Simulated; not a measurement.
# Dielectric response of BaF2 (111) films, part 2 of 5

Wanted: ε of fluorite BaF2 (111) by finite fields on slabs, and the band edges against the vacuum where run.

Plane-wave DFT, PBE, built-in PAW (the session's first sound run).

So far, gap on the k-mesh (eV): step 2 (relaxing the slab, 6 atoms, units 2) 6.15.

### 3. Single point, 6 atoms, units 2, field 0.05 V/Å

A sawtooth potential applies the field, turning back in the middle of the vacuum. With the dipole correction the typed value is the field outside the slab. The induced dipole is small, so the SCF threshold is tight.

input.yaml

```yaml
crystal:
  lattice:
    - [4.3840620409, 0.0, 0.0]
    - [-2.1920310205, 3.7967090992, 0.0]
    - [0.0, 0.0, 23.3693575035]
  atoms:
    - { symbol: F, position: [0.6666666667, 0.3333333333, 0.3874857408] }
    - { symbol: Ba, position: [0.3333333333, 0.6666666667, 0.4232397269] }
    - { symbol: F, position: [0.0, 0.0, 0.4638692219] }
    - { symbol: F, position: [0.3333333333, 0.6666666667, 0.5361307739] }
    - { symbol: Ba, position: [0.0, 0.0, 0.5767602731] }
    - { symbol: F, position: [0.6666666667, 0.3333333333, 0.6125142634] }
kpoints:
  mp_grid: { grid: [6, 6, 1] }
hamiltonian:
  xc: pbe
scf:
  occupations: { method: fixed }
  convergence: { dr2_threshold: 1.0e-10 }
efield:
  axis: 3
  dipole_correction: true
  ramp_position: 0.97
  ramp_width: 0.06
  amplitude: 0.05
output:
  write_potential: true
  write_density: true
  volumetric_format: npy
```

On the command line:

```sh
dft run input.yaml --threads 4 --pin off --max-ram 8192MiB --backend cpu --events-out ev --progress --plain --runs-dir out
```

Numbers of over 12 decimals in the logs are rounded to 6 here.

Output:

```text
[...]
Crystal: 6 atoms, lattice volume = 388.983 Å³
Basis set: ecut = 420 eV, 7693 PW (Γ)
Bands: 30, of which v1, the nominal top of the filled ones, is band 24 counted from 1 (23 counted from 0)
Symmetry: 6 space group operations
k-points: 7 of 36 (time reversal used)
[...]
SCF iter   1: F=—  HF=-15148.655006 eV  |F-HF|=—  |Δ(HF+E_count)|=         —  Δρ=5.67e-2  dr2=1.40e1  ethr=3.10e-3  p=0.035 e·Å  D=1.63e-2 V/Å  ΔV_dip=-0.38 eV  dr2_dipole=2.44e-4  V_vac-E_F(+/−)=13.97/13.29 eV  ⟨swp⟩=6.0  Hψ=919  notcnv=0  defer=23
[...]
SCF iter  12: F=-15144.270978 eV  HF=-15144.270978 eV  |F-HF|=2.55e-11  |Δ(HF+E_count)|=  2.09e-10  Δρ=1.48e-7  dr2=2.51e-11  ethr=1.00e-12  p=0.019 e·Å  D=9.06e-3 V/Å  ΔV_dip=-0.21 eV  dr2_dipole=3.98e-17  V_vac-E_F(+/−)=7.70/6.85 eV  ⟨swp⟩=16.9  Hψ=1294  notcnv=0
SCF 1 converged in 12 iterations: F = -15144.270978 eV  dr2 = 2.51e-11
[...]
SCF converged after 12 iterations
[...]
Free energy (F): -15144.270978 eV
[...]
Internal energy: -15144.270978 eV  (E = F + TS)
E sigma→0 (E₀):  -15144.270978 eV
Fermi energy:    -4.031552 eV
Dipole field:    D = 0.009064 V/Å  (p = 0.019485 e·Å, saw-weighted, corrected)
Work function:   not extracted (applied field tilts the vacuum); planar V_es + V_field profile in the machine report
[...]
--- Band table (eV; the first three rows and the last of 7) ---
  k-point 0: bands = [... 20 lower, -4.1813, -4.1813, -4.0978, -4.0978, 2.0585, 2.4519, 3.2159, 3.9506, ... 2 higher]
  k-point 1: bands = [... 20 lower, -4.2185, -4.1548, -4.0896, -4.0626, 2.4001, 2.7279, 3.5193, 3.9637, ... 2 higher]
  k-point 2: bands = [... 20 lower, -4.2513, -4.1518, -4.1180, -4.0606, 3.1412, 3.3542, 3.6543, 4.2970, ... 2 higher]
  k-point 6: bands = [... 20 lower, -4.2541, -4.1732, -4.1403, -4.1336, 3.6826, 3.8066, 3.9237, 4.3686, ... 2 higher]
```

Elapsed: 4.6 s, on 4 threads of Arm Neoverse V1, shared host; peak memory 0.6 GiB.

This step gave:

```yaml
gap_on_the_k_mesh: 6.090 eV
dipole_along_the_normal: 0.01949 e·Å
```

The dipole is 0.0195 e·Å, and the gap on the mesh 6.090 eV.

### 4. Single point, 6 atoms, units 2, field -0.05 V/Å

input.yaml: that of step 3 with these lines changed.

```diff
@@ -24,3 +24,3 @@
   ramp_width: 0.06
-  amplitude: 0.05
+  amplitude: -0.05
 output:
```

Output:

```text
[...]
Crystal: 6 atoms, lattice volume = 388.983 Å³
Basis set: ecut = 420 eV, 7693 PW (Γ)
Bands: 30, of which v1, the nominal top of the filled ones, is band 24 counted from 1 (23 counted from 0)
Symmetry: 6 space group operations
k-points: 7 of 36 (time reversal used)
[...]
k-point 0: bands = [... 20 lower, -4.1813, -4.1813, -4.0978, -4.0978, 2.0585, 2.4519, 3.2159, 3.9506, ... 2 higher]
  k-point 1: bands = [... 20 lower, -4.2185, -4.1548, -4.0896, -4.0626, 2.4001, 2.7279, 3.5193, 3.9637, ... 2 higher]
  k-point 2: bands = [... 20 lower, -4.2513, -4.1518, -4.1180, -4.0606, 3.1412, 3.3542, 3.6543, 4.2970, ... 2 higher]
  k-point 6: bands = [... 20 lower, -4.2541, -4.1732, -4.1403, -4.1336, 3.6826, 3.8066, 3.9237, 4.3686, ... 2 higher]
[key lines of the parts left out:]
SCF converged after 12 iterations
Free energy (F): -15144.270978 eV
Fermi energy:    -4.031552 eV
Dipole field:    D = -0.009064 V/Å  (p = -0.019485 e·Å, saw-weighted, corrected)
```

Wall time 4.1 s (4 threads); peak memory 0.59 GiB; 14 s of CPU time.

The dipole is -0.0195 e·Å, and the gap on the mesh 6.090 eV.

### 5. Response with the atoms held, 6 atoms, units 2

This step: plane-wave DFT, PBE, built-in PAW; response to a field along the normal, atoms held.

The two fields give this film's response with the atoms held: the electronic part.

This step gave:

| Property | Result |
| --- | --- |
| equivalent conductor thickness p/(ε₀AE) | 4.237 Å |
| distance between the outer atoms | 5.259 Å |
| thickness | 7.159 Å |

Local field over the applied field, running mean. From the potentials at -0.05 and 0.05 V/Å; running mean over 3.58 Å, taken twice. Local field over applied field against z:

```
z (Å)  local field over applied field
  4.5                           0.997
  5.0                           0.990
  5.5                           0.976
  6.0                           0.951
  6.5                           0.911
  7.0                           0.858
  7.5                           0.793
  8.0                           0.721
  8.5                           0.647
  9.0                           0.577
  9.5                           0.518
 10.0                           0.473
 10.5                           0.441
 11.0                           0.422
 11.5                           0.414
 12.0                           0.415
 12.5                           0.426
 13.0                           0.448
 13.5                           0.483
 14.0                           0.532
 14.5                           0.594
 15.0                           0.666
 15.5                           0.740
 16.0                           0.811
 16.5                           0.873
 17.0                           0.923
 17.5                           0.959
 18.0                           0.981
 18.5                           0.992
 19.0                           0.997
```

Electrons, planar mean, per unit field. Table of induced electron density by z:

```
z (Å)  induced electron density (e/Å³ per V/Å)
 4.09                                   1.8e-7
 4.53                                   7.1e-7
 4.97                                   2.0e-6
 5.26                                   4.2e-6
 5.70                                   1.3e-5
 6.13                                   3.7e-5
 6.57                                   1.0e-4
 7.01                                   2.6e-4
 7.30                                   4.8e-4
 7.74                                  0.00109
 8.18                                  0.00212
 8.62                                  0.00250
 9.06                                  0.00238
 9.49                                   2.7e-4
 9.79                                  -9.3e-5
10.22                                  -1.1e-4
10.66                                 -0.00230
11.10                                  -4.4e-4
11.54                                  -3.5e-4
11.83                                   3.5e-4
12.27                                   4.4e-4
12.71                                  0.00230
13.15                                   1.1e-4
13.58                                   9.3e-5
13.88                                  -2.7e-4
14.31                                 -0.00238
14.75                                 -0.00250
15.19                                 -0.00212
15.63                                 -0.00109
16.07                                  -4.8e-4
16.36                                  -2.6e-4
16.80                                  -1.0e-4
17.23                                  -3.7e-5
17.67                                  -1.3e-5
18.11                                  -4.2e-6
18.40                                  -2.0e-6
18.84                                  -7.1e-7
19.28                                  -1.8e-7
```

By hand: between -0.05 and 0.05 V/Å the dipole changes by 0.03897 e·Å, a slope of 0.3897 e·Å²/V. A perfect conductor of thickness t has p = ε₀AEt, so t = 180.95 × 0.3897 / 16.645 = 4.24 Å (e/ε₀ = 180.95 V·Å, A in Å²).

The induced dipole is that of a conductor 4.24 Å thick.

### 6. Field on, atoms free, 6 atoms, field 0.05 V/Å

This step: plane-wave DFT, PBE, built-in PAW.

Now the atoms may follow the field. A weak field makes forces of meV/Å to tens of meV/Å, so the force tolerance is set well below the usual one.

input.yaml: that of step 4 with these lines changed.

```diff
@@ -24,3 +24,6 @@
   ramp_width: 0.06
-  amplitude: -0.05
+  amplitude: 0.05
+relax:
+  f_tol: 0.0006
+  max_steps: 70
 output:
```

Output:

```text
[...]
Crystal: 6 atoms, lattice volume = 388.983 Å³
Basis set: ecut = 420 eV, 7693 PW (Γ), exchange–correlation on 60×60×320 points (8 copies of the dense FFT grid, shifted against one another)
Bands: 30, of which v1, the nominal top of the filled ones, is band 24 counted from 1 (23 counted from 0)
Symmetry: 6 space group operations
k-points: 7 of 36 (time reversal used)
[...]
SCF iter   1: F=—  HF=-15148.654466 eV  |F-HF|=—  |Δ(HF+E_count)|=         —  Δρ=5.67e-2  dr2=1.40e1  ethr=3.10e-3  p=0.035 e·Å  D=1.63e-2 V/Å  ΔV_dip=-0.38 eV  dr2_dipole=2.44e-4  V_vac-E_F(+/−)=13.97/13.29 eV  ⟨swp⟩=6.0  Hψ=919  notcnv=0  defer=23
[...]
SCF iter  12: F=-15144.270947 eV  HF=-15144.270947 eV  |F-HF|=5.28e-11  |Δ(HF+E_count)|=  3.33e-10  Δρ=1.48e-7  dr2=2.50e-11  ethr=1.00e-12  p=0.019 e·Å  D=9.06e-3 V/Å  ΔV_dip=-0.21 eV  dr2_dipole=2.71e-17  V_vac-E_F(+/−)=7.70/6.85 eV  ⟨swp⟩=6.7  Hψ=1084  notcnv=0
SCF 1 converged in 12 iterations: F = -15144.270947 eV  dr2 = 2.50e-11
[...]
relax step   1: F+E_penalty+E_count = -15144.27094673 eV  Δ(F+E_penalty+E_count) = +0.000e0 eV  max|allowed force component| = 5.160e-2 eV/Å  Δτ_max = 0.0000 Å  (12 SCF iters, accepted)
[...]
SCF iter   9: F=-15144.267148 eV  HF=-15144.267148 eV  |F-HF|=1.82e-11  |Δ(HF+E_count)|=  2.80e-10  Δρ=1.69e-7  dr2=2.77e-11  ethr=1.00e-12  p=0.078 e·Å  D=3.64e-2 V/Å  ΔV_dip=-0.85 eV  dr2_dipole=3.17e-14  V_vac-E_F(+/−)=7.31/7.09 eV  ⟨swp⟩=6.0  Hψ=1042  notcnv=0
SCF 2 converged in 9 iterations: F = -15144.267148 eV  dr2 = 2.77e-11
relax step   2: F+E_penalty+E_count = -15144.26714775 eV  Δ(F+E_penalty+E_count) = +3.799e-3 eV  max|allowed force component| = 1.852e-1 eV/Å  Δτ_max = 0.0210 Å  (9 SCF iters, rejected (line search))
SCF iter   1: F=—  HF=-15144.273478 eV  |F-HF|=—  |Δ(HF+E_count)|=         —  Δρ=4.80e-4  dr2=4.42e-3  ethr=9.29e-5  p=0.078 e·Å  D=3.64e-2 V/Å  ΔV_dip=-0.85 eV  dr2_dipole=2.00e-3  V_vac-E_F(+/−)=7.33/7.11 eV  ⟨swp⟩=5.3  Hψ=522  notcnv=0  defer=28
[...]
SCF iter   9: F=-15144.271266 eV  HF=-15144.271266 eV  |F-HF|=3.27e-11  |Δ(HF+E_count)|=  2.35e-10  Δρ=1.12e-7  dr2=1.39e-11  ethr=1.00e-12  p=0.032 e·Å  D=1.50e-2 V/Å  ΔV_dip=-0.35 eV  dr2_dipole=1.27e-14  V_vac-E_F(+/−)=7.65/6.93 eV  ⟨swp⟩=6.0  Hψ=1048  notcnv=0
SCF 3 converged in 9 iterations: F = -15144.271266 eV  dr2 = 1.39e-11
relax step   3: F+E_penalty+E_count = -15144.27126613 eV  Δ(F+E_penalty+E_count) = -3.194e-4 eV  max|allowed force component| = 4.655e-4 eV/Å  Δτ_max = 0.0048 Å  (9 SCF iters, accepted)
SCF iter   1: F=—  HF=-15144.271266 eV  |F-HF|=—  |Δ(HF+E_count)|=         —  Δρ=5.62e-6  dr2=2.77e-7  ethr=8.25e-9  p=0.032 e·Å  D=1.50e-2 V/Å  ΔV_dip=-0.35 eV  dr2_dipole=1.67e-10  V_vac-E_F(+/−)=7.65/6.93 eV  ⟨swp⟩=2.9  Hψ=418  notcnv=0  defer=19
[...]
SCF iter   5: F=-15144.271266 eV  HF=-15144.271266 eV  |F-HF|=2.73e-11  |Δ(HF+E_count)|=  1.18e-10  Δρ=1.13e-7  dr2=2.67e-11  ethr=1.00e-12  p=0.032 e·Å  D=1.50e-2 V/Å  ΔV_dip=-0.35 eV  dr2_dipole=1.37e-15  V_vac-E_F(+/−)=7.65/6.93 eV  ⟨swp⟩=6.1  Hψ=1061  notcnv=0
SCF 4 converged in 5 iterations: F = -15144.271266 eV  dr2 = 2.67e-11
relax step   4: F+E_penalty+E_count = -15144.27126622 eV  Δ(F+E_penalty+E_count) = -9.522e-8 eV  max|allowed force component| = 1.490e-4 eV/Å  Δτ_max = 0.0002 Å  (5 SCF iters, accepted)
NSCF: frozen V_eff on 7 k-points
the band table was solved once a step of the walk had ended and its energy, with any forces and stress, was formed, with the checks that follow a solve (1487 applications of the Hamiltonian). They found nothing against the state; the energy, forces and stress were not computed again (output.eigenvalues in the input reference)
[...]
SCF converged after 5 iterations
[...]
Free energy (F): -15144.271266 eV
[...]
Internal energy: -15144.271266 eV  (E = F + TS)
E sigma→0 (E₀):  -15144.271266 eV
Fermi energy:    -4.049170 eV
Dipole field:    D = 0.015008 V/Å  (p = 0.032262 e·Å, saw-weighted, corrected)
Work function:   not extracted (applied field tilts the vacuum); planar V_es + V_field profile in the machine report
[...]
--- Forces (eV/Å), atoms counted from 1 ---
  atom   1  F      0.00000000     0.00000000    -0.00002725
  atom   2  Ba     0.00000000    -0.00000000    -0.00009756
  atom   3  F      0.00000000     0.00000000    -0.00014888
  atom   4  F      0.00000000     0.00000000     0.00014081
  atom   5  Ba     0.00000000     0.00000000     0.00010069
  atom   6  F     -0.00000000    -0.00000000     0.00003299
  max |Σ_I F_I| component: 7.98e-7 eV/Å
--- Band table (eV; the first three rows and the last of 7) ---
  k-point 0: bands = [... 20 lower, -4.1516, -4.1516, -4.1272, -4.1272, 2.0858, 2.4297, 3.2700, 3.9578, ... 2 higher]
  k-point 1: bands = [... 20 lower, -4.2040, -4.1442, -4.1039, -4.0793, 2.4367, 2.6952, 3.5755, 3.9705, ... 2 higher]
  k-point 2: bands = [... 20 lower, -4.2358, -4.1398, -4.1337, -4.0816, 3.1930, 3.3092, 3.6544, 4.3165, ... 2 higher]
  k-point 6: bands = [... 20 lower, -4.2327, -4.1748, -4.1649, -4.1630, 3.6839, 3.8598, 3.8760, 4.4142, ... 2 higher]
--- Relaxed structure (4 steps of the walk, 3 accepted, 0 SCFs on fresh bases) ---
  F+E_penalty+E_count = -15144.27126622 eV   max|allowed force component| = 1.490e-4 eV/Å
  atoms:
    - { symbol: F, position: [0.666667, 0.333333, 0.387303] }
    - { symbol: Ba, position: [0.333333, 0.666667, 0.423425] }
    - { symbol: F, position: [0, 0, 0.463877] }
    - { symbol: F, position: [0.333333, 0.666667, 0.536134] }
    - { symbol: Ba, position: [0, 0, 0.576944] }
    - { symbol: F, position: [0.666667, 0.333333, 0.612318] }
```

Wall time 11 s (4 threads); peak memory 0.61 GiB.

Hardly anything moved in the relaxation; the energy changed by under 0.2 meV an atom.

Numbers from this step:

```yaml
gap_on_the_k_mesh: 6.135 eV
dipole_along_the_normal: 0.03226 e·Å
```

The relaxation took 4 steps and lowered the energy by 3.2e-4 eV; the largest force on the free atoms ends at 1.5e-4 eV/Å.

The dipole is 0.0323 e·Å, and the gap on the mesh 6.135 eV.

### 7. Field on, atoms free, 6 atoms, field -0.05 V/Å

The opposite sign, again from the field-free geometry; the difference of the two cancels what relaxes without a field.

input.yaml: that of step 6 with these lines changed.

```diff
@@ -24,3 +24,3 @@
   ramp_width: 0.06
-  amplitude: 0.05
+  amplitude: -0.05
 relax:
```

Output:

```text
[...]
Crystal: 6 atoms, lattice volume = 388.983 Å³
Basis set: ecut = 420 eV, 7693 PW (Γ), exchange–correlation on 60×60×320 points (8 copies of the dense FFT grid, shifted against one another)
Bands: 30, of which v1, the nominal top of the filled ones, is band 24 counted from 1 (23 counted from 0)
Symmetry: 6 space group operations
k-points: 7 of 36 (time reversal used)
[...]
F+E_penalty+E_count = -15144.27126622 eV   max|allowed force component| = 1.486e-4 eV/Å
  atoms:
    - { symbol: F, position: [0.666667, 0.333333, 0.387682] }
    - { symbol: Ba, position: [0.333333, 0.666667, 0.423056] }
    - { symbol: F, position: [0, 0, 0.463866] }
    - { symbol: F, position: [0.333333, 0.666667, 0.536123] }
    - { symbol: Ba, position: [0, 0, 0.576575] }
    - { symbol: F, position: [0.666667, 0.333333, 0.612697] }
[key lines of the parts left out:]
SCF converged after 5 iterations
Free energy (F): -15144.271266 eV
Fermi energy:    -4.049170 eV
Dipole field:    D = -0.015008 V/Å  (p = -0.032261 e·Å, saw-weighted, corrected)
```

The job ended after 9.6 s (4 threads; peak memory 0.61 GiB).

Hardly anything moved in the relaxation; the energy changed by under 0.2 meV an atom.

The relaxation took 4 steps and lowered the energy by 3.2e-4 eV; the largest force on the free atoms ends at 1.5e-4 eV/Å.

The dipole is -0.0323 e·Å, and the gap on the mesh 6.135 eV.

### 8. Response with the atoms relaxed, 6 atoms, units 2

This step: plane-wave DFT, PBE, built-in PAW; response to a field along the normal, atoms relaxed.

The two relaxed runs give the static response.

This step gave:

```
equivalent conductor thickness p/(ε₀AE) : 7.014 Å
distance between the outer atoms        : 5.258 Å
```

Local field over the applied field, running mean. From the potentials at -0.05 and 0.05 V/Å; running mean over 3.58 Å, taken twice. Table of local field over applied field by z:

```
z (Å)  local field over applied field
  4.5                           0.995
  5.0                           0.977
  5.5                           0.957
  6.0                           0.949
  6.5                           0.888
  7.0                           0.773
  7.5                           0.635
  8.0                           0.505
  8.5                           0.396
  9.0                           0.308
  9.5                           0.178
 10.0                          0.0908
 10.5                          0.0567
 11.0                          0.0691
 11.5                          0.0924
 12.0                          0.0888
 12.5                          0.0626
 13.0                          0.0613
 13.5                           0.105
 14.0                           0.214
 14.5                           0.336
 15.0                           0.419
 15.5                           0.538
 16.0                           0.671
 16.5                           0.807
 17.0                           0.910
 17.5                           0.953
 18.0                           0.959
 18.5                           0.984
 19.0                           0.996
```

The induced dipole is that of a conductor 7.01 Å thick.

(Continued in part 3 of 5.)

[Logs are printed without paths, hosts, clocks, repeated set-up lines and the standing remarks that a program may print on its own settings, such as how far it seeks lower states.]

[Hosts, paths, dates, database ids (printed as entryN), source tags and the programs' standing remarks are cut or masked in the printed files.]

[Maps of the electrostatic potential energy from the program leave out the sawtooth potential of an applied field or a dipole correction, so their vacuum need not be flat; planar profiles and work functions include it.]
